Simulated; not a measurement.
## Straining BaTiO3 (Pm-3m): density functionals against G0W0

Aim: how the gap of BaTiO3 (Pm-3m) follows strain, by a semilocal functional, a hybrid and G0W0.

Method: a semilocal functional, HSE06 and G0W0, plane waves, PAW.

### 1. Set-up

Symmetry: Pm-3m, No. 221, cubic system. The conventional cell has a = 4.006 Å, b = 4.006 Å, c = 4.006 Å, α = 90.00°, β = 90.00°, γ = 90.00°. Ba has 12 O at 2.83 Å nearest. Nearest to Ti lie 6 O at 2.00 Å. O has 2 Ti at 2.00 Å and 4 Ba at 2.83 Å nearest. Farther neighbours and most contacts between anions are not listed.

The cell is from the Crystallography Open Database; the positions were relaxed with PBE. Spin-orbit coupling is left out unless a step names it.

### 2. Unstrained: PBE

This step: DFT, PBE, plane waves, PAW; PAW set soft_1.

The input, input.yaml:

```yaml
crystal:
  lattice:
    - [4.006, 0.0, 0.0]
    - [0.0, 4.006, 0.0]
    - [0.0, 0.0, 4.006]
  atoms:
    - { symbol: Ba, position: [0.5, 0.5, 0.5] }
    - { symbol: Ti, position: [0.0, 0.0, 0.0] }
    - { symbol: O, position: [0.5, 0.0, 0.0] }
    - { symbol: O, position: [0.0, 0.5, 0.0] }
    - { symbol: O, position: [0.0, 0.0, 0.5] }
kpoints:
  mp_grid: { grid: [6, 6, 6] }
  band_path:
    path: [[0.0, 0.0, 0.0], [0.0, 0.5, 0.0], [0.5, 0.5, 0.0], [0.5, 0.5, 0.5]]
    npoints: 1
hamiltonian:
  xc: pbe
  pseudopotentials: { kind: paw, paw: { folder: soft_1 } }
scf:
  occupations: { method: fermi_dirac, width: 0.02 }
  n_extra_bands: 5
output:
  eigenvalues: true
  write_density: true
  write_potential: true
  elf: true
  volumetric_format: npy
```

Command:

```sh
dft run input.yaml --threads 3 --pin off --max-ram 92160MiB --backend cuda --events-out ev --progress --plain --runs-dir out --devices 1 --max-vram 13GiB
```

Numbers of over 12 decimals in the logs are rounded to 6 here.

Output:

```text
scf.n_extra_bands = 5 over 20 filled bands (N_el = 40.0): the run solves 25 bands
GPUs: using 1 of 1 available (devices: 1).
Engine: dft, x86_64-unknown-linux-gnu
Pseudopotentials: kind: paw
Pseudopotential: Ba, paw, valence charge 10, recommended cutoff 420 eV (normal), soft_1/Ba.paw
Pseudopotential: Ti, paw, valence charge 12, recommended cutoff 420 eV (normal), soft_1/Ti.paw
Pseudopotential: O, paw, valence charge 6, recommended cutoff 420 eV (normal), soft_1/O.paw
Functional definition: PBE
  parameter kappa = 0.804
  parameter beta = 0.066725
  exchange = pbe_x(kappa = kappa, mu = beta*pi^2/3)
  correlation = pbe_c(beta = beta)
device memory: the entry about to start is reckoned to put 0.9 GiB on a device that reports 29.6 GiB free (of which the cap on the GPU budget leaves the run 13.0 GiB)
GPU FFT provider: cuFFT
GPU libraries: cuBLAS 13.8.2, cuFFT 12.4.0, cuSOLVER 12.3.4
Crystal: 5 atoms, lattice volume = 64.288 Å³
Basis set: ecut = 420 eV, 1237 PW (Γ)
Bands: 25, of which v1, the nominal top of the filled ones, is band 20 counted from 1 (19 counted from 0)
Symmetry: 48 space group operations
Space group: Pm-3m (ITA 221), of the structure as read, at distance tolerance 4.0e-5 Å
k-points: 20 of 216
Non-local potential: Ba, projectors of the file, l = 0: 3, l = 1: 2, l = 2: 2, l = 3: 2
Non-local potential: Ti, projectors of the file, l = 0: 3, l = 1: 2, l = 2: 3, l = 3: 1
Non-local potential: O, projectors of the file, l = 0: 2, l = 1: 2, l = 2: 1
PAW form: soft (Blöchl's): semilocal exchange-correlation on the pseudo side does not see the compensation charge
PAW one-centre angular grid: Ba, 194 points (default); XC on 64 Gauss nodes
PAW one-centre angular grid: Ti, 590 points (default); XC on 64 Gauss nodes
PAW one-centre angular grid: O, 110 points (default); XC on 64 Gauss nodes
Initial density: superposition of atomic densities (chi_scale 0.1, normalization cell, long waves kept (reshape's long-wave potential 0.00 eV rms))
Initial wavefunctions: pseudopotential atomic-orbital guess
GPU buffer pool allocated for 19683 grid points (all kernels)
GPU transforms: local potential and band sums: pruned to the plane-wave sphere, on 27×27×27
Functional: x = pbe(κ = 0.804, μ = 0.219515), c = pbe(β = 0.066725)
SCF iter   1: F=—  HF=-10160.060847 eV  |F-HF|=—  |Δ(HF+E_count)|=         —  Δρ=5.07e-2  dr2=2.04e0  ethr=3.10e-3  ⟨swp⟩=8.1  Hψ=2527  notcnv=0
preconditioner: auto → Resta (q_TF=auto, 2.521 Å⁻¹)  ε∞=5.8  [insulator: Δε(μ)=2.348 eV  Ē_g=11.545 eV  σ=0.020 eV  W_gap=1.00  n_scr=18 (ndim 8)  ℏωp=25.4 eV  f_vac=0.000  D(μ)=0.00/eV (n_scr^D=0)  ε∞_Penn≈5.8]
SCF iter   2: F=—  HF=-10159.821113 eV  |F-HF|=—  |Δ(HF+E_count)|=   2.40e-1  Δρ=2.75e-2  dr2=7.44e-1  ethr=3.10e-3  ⟨swp⟩=2.5  Hψ=926  notcnv=0  defer=20
SCF iter   3: F=—  HF=-10159.734732 eV  |F-HF|=—  |Δ(HF+E_count)|=   8.64e-2  Δρ=7.84e-3  dr2=3.64e-2  ethr=1.86e-3  ⟨swp⟩=2.3  Hψ=1489  notcnv=0  defer=20
SCF iter   4: F=—  HF=-10159.730877 eV  |F-HF|=—  |Δ(HF+E_count)|=   3.86e-3  Δρ=2.17e-3  dr2=2.26e-3  ethr=9.11e-5  ⟨swp⟩=2.3  Hψ=858  notcnv=0  defer=20
SCF iter   5: F=—  HF=-10159.732002 eV  |F-HF|=—  |Δ(HF+E_count)|=   1.12e-3  Δρ=4.59e-4  dr2=1.13e-4  ethr=5.64e-6  ⟨swp⟩=2.0  Hψ=812  notcnv=0  defer=20
SCF iter   6: F=—  HF=-10159.732096 eV  |F-HF|=—  |Δ(HF+E_count)|=   9.44e-5  Δρ=8.99e-5  dr2=5.68e-6  ethr=2.81e-7  ⟨swp⟩=2.2  Hψ=802  notcnv=0  defer=20
SCF iter   7: F=—  HF=-10159.732203 eV  |F-HF|=—  |Δ(HF+E_count)|=   1.07e-4  Δρ=2.11e-5  dr2=3.35e-7  ethr=1.42e-8  ⟨swp⟩=2.5  Hψ=867  notcnv=0  defer=20
SCF iter   8: F=-10159.732203 eV  HF=-10159.732203 eV  |F-HF|=4.63e-9  |Δ(HF+E_count)|=   2.01e-7  Δρ=3.57e-6  dr2=1.15e-8  ethr=2.50e-10  ⟨swp⟩=7.4  Hψ=1451  notcnv=0
SCF 1 converged in 8 iterations: F = -10159.732203 eV  dr2 = 1.15e-8
[...]
concurrent solve slots: 2 of 3 are kept, ahead of what memory takes: no pass of the eigensolver takes more rounds on 2
device memory: the entry about to start is reckoned to put 0.6 GiB on a device that reports 29.6 GiB free (of which the cap on the GPU budget leaves the run 13.0 GiB)
NSCF: frozen V_eff on 4 k-points
SCF converged after 8 iterations
Free energy (F): -10159.732203 eV
Harris-Foulkes:  -10159.732203 eV  (|F-HF|=4.63e-9)
Internal energy: -10159.732203 eV  (E = F + TS)
E sigma→0 (E₀):  -10159.732203 eV
Fermi energy:    11.142871 eV
--- Per-component energies (eV) ---
  E_band       = -142.960246
  E_kinetic    = 946.245679
  E_local      = -2175.919642  (includes V_loc(G=0)·N_el)
  E_nonlocal   = 307.149171
  E_hartree    = 836.299743
  E_xc         = -532.789765
  E_vxc        = -552.564451  (∫ρ·V_xc dr)
  E_paw        = -6722.313335  (= ΣΔE_a)
  E_vpaw       = -340.469211  (= ΣTr[D̂ρ^β])
  E_aug_tail   = 0.002149  (compensation charges beyond the density's cutoff)
  E_ewald      = -2818.406203
  E_smearing   = -0.000000  (= −TS)
  E_closure    = -0.000000  (closes the sum)
  Σ components = -10159.732203   (vs F -10159.732203, Δ=0.00e0)
--- Band table (eV; the first three rows and the last of 20) ---
  k-point 0: bands = [... 16 lower, 9.1317, 10.1301, 10.1301, 10.1301, 12.0416, 12.0416, 12.0416, 14.1852, ... 1 higher]
  k-point 1: bands = [... 16 lower, 8.9191, 9.5073, 9.9469, 9.9469, 12.0723, 12.5510, 12.5510, 14.1865, ... 1 higher]
  k-point 2: bands = [... 16 lower, 8.5496, 8.6676, 9.6787, 9.6787, 12.1355, 13.3789, 13.3789, 14.1888, ... 1 higher]
  k-point 19: bands = [... 16 lower, 7.8964, 10.2331, 10.2331, 10.2331, 14.4261, 14.4261, 14.4261, 17.0642, ... 1 higher]
```

Elapsed: 5.3 s, on 1 × NVIDIA H100 80GB HBM3 (shared by 6 runs) with 3 threads of AMD EPYC 7R13 (Zen 3), shared host; peak memory 0.92 GiB; 4.2 s of CPU time.

Reading the cycles: dr2 is the Hartree energy of the density residual (eV), the measure of convergence; HF is the Harris–Foulkes estimate of the energy, which meets the free energy F at convergence.

This step gave:

- gap: 1.809 eV
- valence top at: R
- conduction bottom at: Γ
- least direct gap: 1.912 eV

The gap is indirect, with the least direct gap 0.10 eV higher.

### 3. Unstrained: G0W0

G0W0 replaces the xc potential by the self-energy, built once from these orbitals. Only a window of levels is corrected, while the sums run over the empty bands that the input names. This step takes PAW set soft_1 files.

This step: G0W0 on PBE, plane waves, PAW; PAW set soft_1.

input.yaml, the sections that differ from step 2:

```yaml
kpoints:
  mp_grid: { grid: [4, 4, 4] }
scf:
  occupations: { method: fixed }
gw:
  n_empty_bands: 241
  ecut_chi: 140
  qp_bands: [v2, c2]
  qp_kpoints: band_edges
  screening: { model: contour_deformation }
# crystal, hamiltonian: as in step 2
# output: removed
```

Output:

```text
GPUs: using 1 of 1 available (devices: 1).
[...]
GPU FFT provider: cuFFT
GPU libraries: cuBLAS 13.8.2, cuFFT 12.4.0, cuSOLVER 12.3.4
Crystal: 5 atoms, lattice volume = 64.288 Å³
Basis set: ecut = 420 eV, 1237 PW (Γ)
Bands: 25, of which v1, the nominal top of the filled ones, is band 20 counted from 1 (19 counted from 0)
Symmetry: 48 space group operations
[...]
k-points: 10 of 64
[...]
GPU buffer pool allocated for 19683 grid points (all kernels)
[...]
SCF iter   1: F=—  HF=-10160.049957 eV  |F-HF|=—  |Δ(HF+E_count)|=         —  Δρ=5.09e-2  dr2=2.06e0  ethr=3.10e-3  ⟨swp⟩=4.5  Hψ=957  notcnv=0  defer=17
[...]
SCF iter   8: F=-10159.715939 eV  HF=-10159.715939 eV  |F-HF|=4.77e-8  |Δ(HF+E_count)|=   1.09e-6  Δρ=9.41e-6  dr2=7.39e-8  ethr=2.50e-10  ⟨swp⟩=6.9  Hψ=1171  notcnv=0
SCF 1 converged in 8 iterations: F = -10159.715939 eV  dr2 = 7.39e-8
[...]
NSCF: frozen V_eff on 10 k-points, pencils in batches of 32, up to order 100
[...]
NSCF: frozen V_eff on 10 k-points
G₀W₀ screening: q 1/10
[... further progress lines ...]
SCF converged after 8 iterations
Free energy (F): -10159.715939 eV
[...]
Internal energy: -10159.715939 eV  (E = F + TS)
E sigma→0 (E₀):  -10159.715939 eV
Fermi energy:    10.237247 eV
[...]
--- Band table (eV; the first three rows and the last of 10) ---
  k-point 0: bands = [... 16 lower, 9.1355, 10.1341, 10.1341, 10.1341, 12.0283, 12.0283, 12.0283, 14.1698, ... 1 higher]
  k-point 1: bands = [... 16 lower, 8.7298, 9.0479, 9.8070, 9.8070, 12.0900, 12.9724, 12.9724, 14.1722, ... 1 higher]
  k-point 2: bands = [... 16 lower, 8.4306, 8.4306, 9.5693, 9.5693, 12.1541, 13.7397, 13.7397, 14.1745, ... 1 higher]
  k-point 9: bands = [... 16 lower, 7.8966, 10.2372, 10.2372, 10.2372, 14.4133, 14.4133, 14.4133, 17.0654, ... 1 higher]
--- G₀W₀: contour deformation, 7 samples at zero and on the imaginary axis and 1 off it, 64 q-points, 241 empty bands' worth ---
  eigenvalues of the whole cell's RPA ε∞ on this k-mesh (on a slab, of 1 + 4πα/V) = 7.0050, 7.0050, 7.0050; static W/v taken at q = 0 is 0.142755
  bands read: the sum over 261 bands ends inside a degenerate multiplet in 5 slots, whose members it reads at an even weight; the widest, k=9: bands 261 to 263 (counted from 1) at 1/3 each
  gw.qp_kpoints: band_edges: 9 of 10 stored k-points solved, in 1 pass; an edge of the gap read off the rows below is read off those points alone
    valence top: of the k-points left out ik 6 came nearest to being solved in a further pass, in band 20 (counted from 1, as in the quasiparticle table): it holds the edge there only if its correction is more favourable than any solved in that band by at least 0.582 eV; those differ by 0.055 eV
    conduction bottom: of the k-points left out ik 6 came nearest to being solved in a further pass, in band 21 (counted from 1, as in the quasiparticle table): it holds the edge there only if its correction is more favourable than any solved in that band by at least 1.385 eV; those differ by 0.052 eV
    ik  band        ε_KS         Σx   Σc(E_QP)       V_xc       Z   E_QP_lin       E_QP  E_QP is
     0    19     10.1341   -26.0321     4.4674   -21.2782  0.7172     9.8458     9.8476  root
     0    20     10.1341   -26.0321     4.4674   -21.2782  0.7172     9.8458     9.8476  root
     0    21     12.0283   -12.6294    -6.5729   -20.2840  0.7257    13.1389    13.1101  root
     0    22     12.0283   -12.6294    -6.5729   -20.2840  0.7257    13.1389    13.1101  root
     1    19      9.8070   -25.6946     4.4227   -20.9726  0.7145     9.5057     9.5078  root
     1    20      9.8070   -25.6946     4.4227   -20.9726  0.7145     9.5057     9.5078  root
     1    21     12.0900   -12.7517    -6.6667   -20.5201  0.7230    13.2222    13.1916  root
     1    22     12.9724   -14.1585    -6.5297   -21.7815  0.7027    14.1011    14.0656  root
[...]
9    19     10.2372   -25.8486     4.7960   -20.7734  0.7060     9.9562     9.9581  root
     9    20     10.2372   -25.8486     4.7960   -20.7734  0.7060     9.9562     9.9581  root
     9    21     14.4133   -14.7030    -7.8736   -23.7019  0.6548    15.5979    15.5385  root
     9    22     14.4133   -14.7030    -7.8736   -23.7019  0.6548    15.5979    15.5385  root
```

The job ended after 11 s (1 × NVIDIA H100 80GB HBM3 (shared by 6 runs) with 3 threads; peak memory 1.2 GiB).

Numbers from this step:

| Quantity | Value |
| --- | --- |
| bands summed | 261 |
| RPA ε∞ on this mesh (eigenvalues) | 7.005, 7.005, 7.005 |
| plane waves in the screening matrix | 251 |
| q-points in the mesh | 64 |
| G0W0 gap on the mesh | 3.152 eV |
| k of the valence top | -0.5, -0.5, -0.5 |
| k of the conduction bottom | 0, 0, 0 |
| starting gap on the mesh | 1.791 eV |
| Z at the valence top | 0.7060 |
| Z at the conduction bottom | 0.7257 |
| least direct G0W0 gap on the computed points | 3.262 eV |

The gap on the mesh goes from 1.79 eV to 3.15 eV, a correction of +1.36 eV. Between the two edge states, bare exchange in place of the xc potential would open the gap by 12.73 eV, and correlation takes back 11.37 eV.

### 4. Unstrained: HSE06

The screened hybrid is the usual rung above semilocal functionals: a quarter of exact exchange, cut off beyond a few ångström.

This step: DFT, HSE06, plane waves, PAW; PAW set soft_1.

input.yaml: that of step 3 with these lines changed.

```diff
@@ -13,4 +13,7 @@
   mp_grid: { grid: [4, 4, 4] }
+  band_path:
+    path: [[0.0, 0.0, 0.0], [0.0, 0.5, 0.0], [0.5, 0.5, 0.0], [0.5, 0.5, 0.5]]
+    npoints: 1
 hamiltonian:
-  xc: pbe
+  xc: hse06
   pseudopotentials: { kind: paw, paw: { folder: soft_1 } }
@@ -18,7 +21,4 @@
   occupations: { method: fixed }
-gw:
-  n_empty_bands: 241
-  ecut_chi: 140
-  qp_bands: [v2, c2]
-  qp_kpoints: band_edges
-  screening: { model: contour_deformation }
+  n_extra_bands: 5
+output:
+  eigenvalues: true
```

Output:

```text
[...]
GPUs: using 1 of 1 available (devices: 1).
[...]
davidson cushion auto → on  (no smearing: the cushion is to keep the highest requested band from converging to the state above it; pin scf.eigensolver.cushion to override)
[...]
GPU FFT provider: cuFFT
GPU libraries: cuBLAS 13.8.2, cuFFT 12.4.0, cuSOLVER 12.3.4
Crystal: 5 atoms, lattice volume = 64.288 Å³
Basis set: ecut = 420 eV, 1237 PW (Γ)
Bands: 25, of which v1, the nominal top of the filled ones, is band 20 counted from 1 (19 counted from 0)
Symmetry: 48 space group operations
[...]
k-points: 10 of 64
[...]
GPU buffer pool allocated for 19683 grid points (all kernels)
[...]
SCF iter   1: F=—  HF=-10159.896546 eV  |F-HF|=—  |Δ(HF+E_count)|=         —  Δρ=4.87e-2  dr2=1.81e0  ethr=1.00e-1  ⟨swp⟩=4.4  Hψ=733  notcnv=0
[...]
SCF iter   6: F=-10159.718777 eV  HF=-10159.718763 eV  |F-HF|=1.40e-5  |Δ(HF+E_count)|=   1.95e-3  Δρ=5.37e-4  dr2=1.50e-4  ethr=1.03e-5  ⟨swp⟩=3.3  Hψ=598  notcnv=0
SCF 1 stopped early in 6 iterations: F = -10159.718777 eV  dr2 = 1.50e-4
[...]
GPU FFT provider: cuFFT
GPU libraries: cuBLAS 13.8.2, cuFFT 12.4.0, cuSOLVER 12.3.4
[...]
GPU buffer pool allocated for 19683 grid points (all kernels)
[...]
Exchange kernel: α = 0.2500, screened, ω = 0.2079 Å⁻¹, Wigner–Seitz truncation, v(0) = 1034.9498 eV·Å³, q-mesh 4×4×4, nearest image of the exchange supercell L = 16.02 Å, pair-density grid 20×20×20, without the augmentation charges, whose exchange is taken in its separable form by FFT convolution over the k-point mesh (sized by the pseudopotential files, 27×27×27 at the most), smooth part of the exact exchange by density-matrix convolution in up to 2.44 GiB of GPU memory as planned if the GPU has room (build and FFT work areas not counted)
Frozen-core exchange: fock
SCF iter   1: F=—  HF=-10163.777672 eV  |F-HF|=—  |Δ(HF+E_count)|=         —  Δρ=2.99e-2  dr2=8.79e-1  ethr=3.74e-6  ⟨swp⟩=7.9  Hψ=1375  notcnv=0
[...]
SCF iter   6: F=-10163.585053 eV  HF=-10163.585053 eV  |F-HF|=5.53e-7  |Δ(HF+E_count)|=   2.42e-4  Δρ=9.90e-5  dr2=2.43e-5  ethr=2.49e-6  ⟨swp⟩=3.7  Hψ=611  notcnv=0
SCF 2 stopped early in 6 iterations: F = -10163.585053 eV  dr2 = 2.43e-5
hybrid outer 1: dexx = +3.009e-2 eV, tail = 1.35e-4 eV
GPU FFT provider: cuFFT
GPU libraries: cuBLAS 13.8.2, cuFFT 12.4.0, cuSOLVER 12.3.4
GPU buffer pool allocated for 19683 grid points (all kernels)
[...]
Frozen-core exchange: fock
SCF iter   1: F=—  HF=-10163.584299 eV  |F-HF|=—  |Δ(HF+E_count)|=         —  Δρ=3.37e-4  dr2=9.36e-5  ethr=1.68e-6  ⟨swp⟩=3.0  Hψ=588  notcnv=0
[...]
SCF iter   3: F=-10163.584281 eV  HF=-10163.584281 eV  |F-HF|=7.43e-8  |Δ(HF+E_count)|=   1.79e-6  Δρ=1.57e-5  dr2=9.26e-8  ethr=1.23e-9  ⟨swp⟩=3.5  Hψ=758  notcnv=0
SCF 3 converged in 3 iterations: F = -10163.584281 eV  dr2 = 9.26e-8
hybrid outer 2: dexx = +1.770e-6 eV, tail = 2.54e-7 eV, Δε = 3.75e-3 eV (about 2.07e-4 eV left of the loop's levels)
[...]
hybrid SCF converged: 2 outer / 9 inner (+6 warm-up), last move |dexx| = 1.77e-6 eV, tail = 2.54e-7 eV
Stability not checked: this state was not tested for a lower state beside it, because the functional holds exact exchange (a hybrid, or Hartree-Fock), whose exchange loop this test does not read (fock_operator; see scf.lower_state_search)
Free energy (F): -10163.584281 eV
Frozen-core exchange: fock
[...]
Internal energy: -10163.584281 eV  (E = F + TS)
E sigma→0 (E₀):  -10163.584281 eV
Fermi energy:    9.213253 eV
[...]
--- Band table (eV; the first three rows and the last of 10) ---
  k-point 0: bands = [... 16 lower, 8.0289, 9.1268, 9.1268, 9.1268, 12.3988, 12.3988, 12.3988, 14.4954, ... 1 higher]
  k-point 1: bands = [... 16 lower, 7.6269, 7.9502, 8.7720, 8.7720, 12.4695, 13.4095, 13.4095, 14.4995, ... 1 higher]
  k-point 2: bands = [... 16 lower, 7.3088, 7.3088, 8.4928, 8.4928, 12.5432, 14.2916, 14.2916, 14.5030, ... 1 higher]
  k-point 9: bands = [... 16 lower, 6.7392, 9.2133, 9.2133, 9.2133, 15.0911, 15.0911, 15.0911, 17.6284, ... 1 higher]
```

It took 14 s on 1 × NVIDIA H100 80GB HBM3 (shared by 6 runs) with 3 threads; peak memory 1.1 GiB.

Numbers from this step:

- gap: 3.186 eV
- valence top at: R
- conduction bottom at: Γ
- least direct gap: 3.272 eV
- exact-exchange fraction: 0.25

The gap stands +1.38 eV against PBE.

### 5. Hydrostatic -1.0 %: PBE

This step: DFT, PBE, plane waves, PAW; PAW set soft_1.

The cell differs from the one that the last finished run ended in (a 4.006 → 3.966 Å, b 4.006 → 3.966 Å, c 4.006 → 3.966 Å).

The input, input.yaml:

```yaml
crystal:
  lattice:
    - [3.96594, 0.0, 0.0]
    - [0.0, 3.96594, 0.0]
    - [0.0, 0.0, 3.96594]
  atoms:
    - { symbol: Ba, position: [0.5, 0.5, 0.5] }
    - { symbol: Ti, position: [0.0, 0.0, 0.0] }
    - { symbol: O, position: [0.5, 0.0, 0.0] }
    - { symbol: O, position: [0.0, 0.5, 0.0] }
    - { symbol: O, position: [0.0, 0.0, 0.5] }
kpoints:
  mp_grid: { grid: [6, 6, 6] }
  band_path:
    path: [[0.0, 0.0, 0.0], [0.0, 0.5, 0.0], [0.5, 0.5, 0.0], [0.5, 0.5, 0.5]]
    npoints: 1
hamiltonian:
  xc: pbe
  pseudopotentials: { kind: paw, paw: { folder: soft_1 } }
scf:
  occupations: { method: fermi_dirac, width: 0.02 }
  n_extra_bands: 5
output:
  eigenvalues: true
  write_density: true
  write_potential: true
  elf: true
  volumetric_format: npy
```

Output:

```text
[...]
GPUs: using 1 of 1 available (devices: 1).
[...]
GPU FFT provider: cuFFT
GPU libraries: cuBLAS 13.8.2, cuFFT 12.4.0, cuSOLVER 12.3.4
Crystal: 5 atoms, lattice volume = 62.379 Å³
Basis set: ecut = 420 eV, 1213 PW (Γ)
Bands: 25, of which v1, the nominal top of the filled ones, is band 20 counted from 1 (19 counted from 0)
Symmetry: 48 space group operations
[...]
k-points: 20 of 216
[...]
GPU buffer pool allocated for 19683 grid points (all kernels)
[...]
SCF iter   1: F=—  HF=-10159.975753 eV  |F-HF|=—  |Δ(HF+E_count)|=         —  Δρ=5.02e-2  dr2=1.95e0  ethr=3.10e-3  ⟨swp⟩=8.0  Hψ=2503  notcnv=0
[...]
SCF iter   8: F=-10159.680382 eV  HF=-10159.680382 eV  |F-HF|=3.68e-9  |Δ(HF+E_count)|=   1.89e-7  Δρ=3.39e-6  dr2=9.32e-9  ethr=2.50e-10  ⟨swp⟩=7.8  Hψ=1501  notcnv=0
SCF 1 converged in 8 iterations: F = -10159.680382 eV  dr2 = 9.32e-9
[...]
SCF converged after 8 iterations
Free energy (F): -10159.680382 eV
[...]
Internal energy: -10159.680382 eV  (E = F + TS)
E sigma→0 (E₀):  -10159.680382 eV
Fermi energy:    11.604924 eV
[...]
--- Band table (eV; the first three rows and the last of 20) ---
  k-point 0: bands = [... 16 lower, 9.5104, 10.5929, 10.5929, 10.5929, 12.5357, 12.5357, 12.5357, 14.8283, ... 1 higher]
  k-point 1: bands = [... 16 lower, 9.2869, 9.9513, 10.4014, 10.4014, 12.5687, 13.0705, 13.0705, 14.8306, ... 1 higher]
  k-point 2: bands = [... 16 lower, 8.9121, 9.0817, 10.1188, 10.1188, 12.6367, 13.9427, 13.9427, 14.8338, ... 1 higher]
  k-point 19: bands = [... 16 lower, 8.3474, 10.6625, 10.6625, 10.6625, 15.0492, 15.0492, 15.0492, 17.6390, ... 1 higher]
```

It took 6.8 s on 1 × NVIDIA H100 80GB HBM3 (shared by 6 runs) with 3 threads; peak memory 0.92 GiB.

Numbers from this step:

```
gap                  : 1.873 eV
valence top at       : R
conduction bottom at : Γ
least direct gap     : 1.943 eV
```

The gap is indirect, with the least direct gap 0.07 eV higher.

(Part 1 of 3 ends here.)

[Paths, hosts, dates, memory and timing lines, banners, echoed tables and standing remarks are left out of the program output.]

[Logs are printed without paths, hosts, clocks, repeated set-up lines and the standing remarks that a program may print on its own settings, such as how far it seeks lower states.]

[Runs of the session that timed out or met a known fault of the program may be left out.]

[Cells called generated may have been cut or substituted from an entry of the Crystallography Open Database or the Materials Project.]

[Hosts, paths, dates, database ids (printed as entryN), source tags and the programs' standing remarks are cut or masked in the printed files.]
